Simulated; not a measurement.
# Ir(111) slab, 3 layers: heat capacity C_V against temperature, fitted and tested on a withheld row

System: Ir(111) slab, 3 layers, 3 Ir in the cell. Cell as run: a = 2.664, b = 2.664, c = 32.668 Å, angles 90.0, 90.0, 120.0°, 3 atoms. From the study “Lattice dynamics of Ir(111) slab, 3 layers”.

Method: DFT PBEsol, scalar-relativistic, plane waves, PAW; PAW set soft_1. Settings shared by all rows: cutoff 420 eV, 18×18×1 k-mesh, 6×6×1 q-mesh, Methfessel-Paxton occupations, smearing width 0.2 eV, PAW set soft 1. Values taken over the cell's volume include its vacuum. The program's warnings: symmetry narrowed by fft grid and vibrations at or below zero. No mode is imaginary at the 7 irreducible wavevectors solved, but between them the interpolated path dips to 4.1i cm⁻¹, so stability is not settled. In a sheet or slab the interpolated bending branch near Γ is rough, since the rotational sum rule isn't imposed. Spin-orbit coupling is left out, which can matter for the heavy elements here. The starting cell was built on a prototype and not taken from a measurement. These are harmonic frequencies at zero temperature: anharmonic shifts, linewidths and thermal expansion are left out.

Harmonic thermodynamic functions per atom, from the density of states. Interpolated from a 6×6×1 q mesh.

Computed values, one withheld:

```tsv
temperature (K)	heat capacity C_V (J/mol-atom/K)
0	0.00
100	17.82
200	22.79
300	23.94
400	?
500	24.56
600	24.66
700	24.73
800	24.77
900	24.80
1000	24.82
```

Q: Fit the rows given and predict the heat capacity C_V at temperature = 400 K.

**Law.** At high temperature the harmonic heat capacity approaches 3R as C_V = 3R (1 − Θ²/20T² + b/T⁴), a parabola in 1/T², with Θ the second-moment Debye temperature. Only rows above 0.85 × 3R are used. In symbols, C_V = c0 + c1 w + c2 w², w = 10⁴/T², with heat capacity C_V in J/mol-atom/K.

**Fit.** Least squares on 8 rows gives c0 = 24.9095, c1 = -8.9067 and c2 = 1.7122.

```tsv
temperature (K)	w	computed	fit	computed − fit
200	0.25	22.79	22.790	0.000
300	0.11111	23.94	23.941	-0.001
500	0.04	24.56	24.556	0.004
600	0.027778	24.66	24.663	-0.003
700	0.020408	24.73	24.728	0.002
800	0.015625	24.77	24.771	-0.001
900	0.012346	24.80	24.800	0.000
1000	0.01	24.82	24.821	-0.001
```

The intercept, 24.91, stands against 3R = 24.94 J/(mol K). From the linear term, Θ = √(−20 × 10⁴ c1 / c0) = 267 K.

**Prediction.** At temperature = 400 K, w = 0.0625, so the law predicts 24.360 J/mol-atom/K. The computed value is 24.36 J/mol-atom/K, within one unit of its last digit of the prediction. The row lies between fitted rows, so this is an interpolation. The miss is of the size of the rounding of the printed values.

Cost of the run (DFPT phonons, PBEsol, Ir, 3 atoms, k-mesh 18×18×1, cutoff 420 eV, q-mesh 6×6×1): 21 min of wall time on 8 threads of Arm Neoverse V2, shared host.

[Logs are printed without paths, hosts, clocks, repeated set-up lines and the standing remarks that a program may print on its own settings, such as how far it seeks lower states.]

[Hosts, paths, dates, database ids (printed as entryN), source tags and the programs' standing remarks are cut or masked in the printed files.]
